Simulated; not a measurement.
Computed results, one entry a study.

```
! title: PtC (invented, h-BN type): relaxation and first checks
! method: DFT PBEsol, scalar-relativistic, plane waves, PAW
! program: unnamed code
! settings of one run: cutoff 420 eV, 15×15×6 k-mesh, Gaussian occupations, smearing width 0.1 eV
! cost: 4 runs, 76 s in all on 2 threads of Arm Neoverse V1, shared host (the runs of this entry)
! notes: The structure was built from a prototype and need not be the compound’s stable phase. The structure was built on a prototype and is not known to exist; its stability against other structures was not tested.
! volume per atom: 16.5 Å³
! gap on the k-mesh of the ground state: 0 eV
CELL_PARAMETERS angstrom
3.33047 0.00000 0.00000
-1.66524 2.88427 0.00000
0.00000 0.00000 6.88951
ATOMIC_POSITIONS crystal
Pt 0.33333 0.66667 0.25000
Pt 0.66667 0.33333 0.75000
C 0.66667 0.33333 0.25000
C 0.33333 0.66667 0.75000
```

[Launcher and loader lines and one remark on files are left out of these logs.]

[Logs are printed without paths, hosts, clocks, repeated set-up lines and the standing remarks that a program may print on its own settings, such as how far it seeks lower states.]

[Hosts, paths, dates, database ids (printed as entryN), source tags and the programs' standing remarks are cut or masked in the printed files.]
